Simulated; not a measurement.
# Random alloy of the zinc-blende InAs-InSb line, x = 0.375 (64 atoms): relaxation and levels of theory

Which bonds does the relaxation leave, and how do forces and pressure change with k-mesh and functional?

Calculated with an electronic-structure code: Kohn-Sham DFT, PBE, PAW (set soft_2), plane waves; cutoff 420 eV, Γ point, fermi-dirac smearing of 0.025 eV.

**The cell**

The cell holds 64 atoms: 32 In, 20 As and 12 Sb. Its edges and angles: a = 12.710 Å, b = 12.710 Å, c = 12.710 Å, α = 90.0°, β = 90.0°, γ = 90.0°. It derives from InAs (zinc-blende InAs-InSb) and InSb, repeated 2×2×2. Zinc-blende InAs-InSb: 64 atoms, 12 of 32 As sites given to Sb at random, cell and internal coordinates interpolated linearly between the end members (Vegard's rule); not relaxed, displaced by a Gaussian of 0.02 Å. Lattice constants are starting values near those of PBE.

Cell and atoms were relaxed with PBE. The walk converged after 5 steps by the program's count, with a largest force component of 0.0308 eV/Å; it began at an r.m.s. force component of 0.43 eV/Å. The edges went from 12.710, 12.710, 12.710 to 12.749, 12.759, 12.805 Å, and the volume from 32.082 to 32.543 Å³ an atom (+1.4 %).

The input of the reference single point:

```yaml
crystal:
  lattice:
    - [12.74925, -0.06536, 0.02422]
    - [-0.06536, 12.75844, 0.03854]
    - [0.02422, 0.03854, 12.80478]
  atoms:
    - { symbol: In, position: [0.00437, 0.99291, 0.00545] }
    - { symbol: As, position: [0.1219, 0.12481, 0.12362] }
    - { symbol: In, position: [0.99845, 0.25162, 0.23643] }
    - { symbol: Sb, position: [0.12393, 0.3754, 0.37632] }
    [... 58 atom lines left out ...]
    - { symbol: In, position: [0.75116, 0.74881, 0.49995] }
    - { symbol: As, position: [0.87845, 0.8683, 0.6236] }
kpoints:
  mp_grid: { grid: [1, 1, 1] }
hamiltonian:
  xc: pbe
scf:
  occupations: { method: fermi_dirac, width: 0.025 }
output:
  forces: true
  stress: true
  populations: true
  dos:
    method: { smearing: { sigma: 0.08 } }
    de: 0.05
    projected: { site_lists: { As: [As], In: [In], Sb: [Sb] } }
  eigenvalues: true
  write_density: true
  write_potential: true
  volumetric_format: npy
```

**Bonds after relaxation**

Bonds by pair of elements; cutoffs follow the first minimum of g(r), held within bounds set by covalent radii, and pairs that aren't listed don't count as bonded:

| pair A-B | cutoff (Å) | bonds | mean length (Å) | spread (Å) | shortest (Å) | B about A | A about B |
| --- | --- | --- | --- | --- | --- | --- | --- |
| In-As | 3.12 | 80 | 2.71 | 0.014 | 2.67 | 2.5 | 4 |
| In-Sb | 3.29 | 48 | 2.86 | 0.013 | 2.83 | 1.5 | 4 |

How many atoms have how many bonded neighbours:

| element | mean | 4 |
| --- | --- | --- |
| As | 4 | 20 |
| In | 4 | 32 |
| Sb | 4 | 12 |

**Levels of theory**

Single points at the relaxed geometry:

```
functional  k-mesh  pressure (GPa)  r.m.s. force component (eV/Å)  SCF cycles     time
       PBE   1×1×1            0.00                          0.011           8     60 s
       PBE   2×2×2           -0.61                          0.054          10   12 min
    r2SCAN   1×1×1           -1.65                          0.015           9  1.9 min
    PBEsol   1×1×1           -2.19                          0.012           8     52 s
```

Cutoffs: 420 eV for PBE and PBEsol; 500 eV for r2SCAN. Times come from shared hosts and are rough.

**Findings**

Every run has partly filled levels at the Fermi energy. Against the reference the pressure changes with r2SCAN by -1.7 GPa and PBEsol by -2.2 GPa; a negative change means a smaller volume than PBE would take. The denser mesh moves the energy by -59.0 meV/atom and the pressure by -0.61 GPa, so the reference mesh, on which the relaxation ran, isn't converged. On it the r.m.s. force component is 0.054 eV/Å against 0.011, so the geometry is at rest on the reference mesh alone.

Limits: All single points share the geometry relaxed with PBE. One random arrangement of the atoms on their sites. Spin–orbit coupling is left out, which matters for the levels of the heavy elements. In some runs the program notes that it cut back its work space to fit the memory limit.

Wall times in the study that this comes from, which may hold more runs than are used here (In8Sb3As5, 64 atoms), all on 4 threads of Arm Neoverse V1, shared host:

| run | level | k-mesh | cutoff | wall time |
| --- | --- | --- | --- | --- |
| SCF | PBE | 1×1×1 | 420 eV | 37 s |
| cell relaxation | PBE | 1×1×1 | 420 eV | 3.8 min |
| SCF and DOS | PBE | 1×1×1 | 420 eV | 60 s |
| SCF and DOS | PBE | 2×2×2 | 420 eV | 12 min |
| SCF and DOS | r2SCAN | 1×1×1 | 500 eV | 1.9 min |
| SCF and DOS | PBEsol | 1×1×1 | 420 eV | 52 s |

[Logs are printed without paths, hosts, clocks, repeated set-up lines and the standing remarks that a program may print on its own settings, such as how far it seeks lower states.]

[Hosts, paths, dates, database ids (printed as entryN), source tags and the programs' standing remarks are cut or masked in the printed files.]
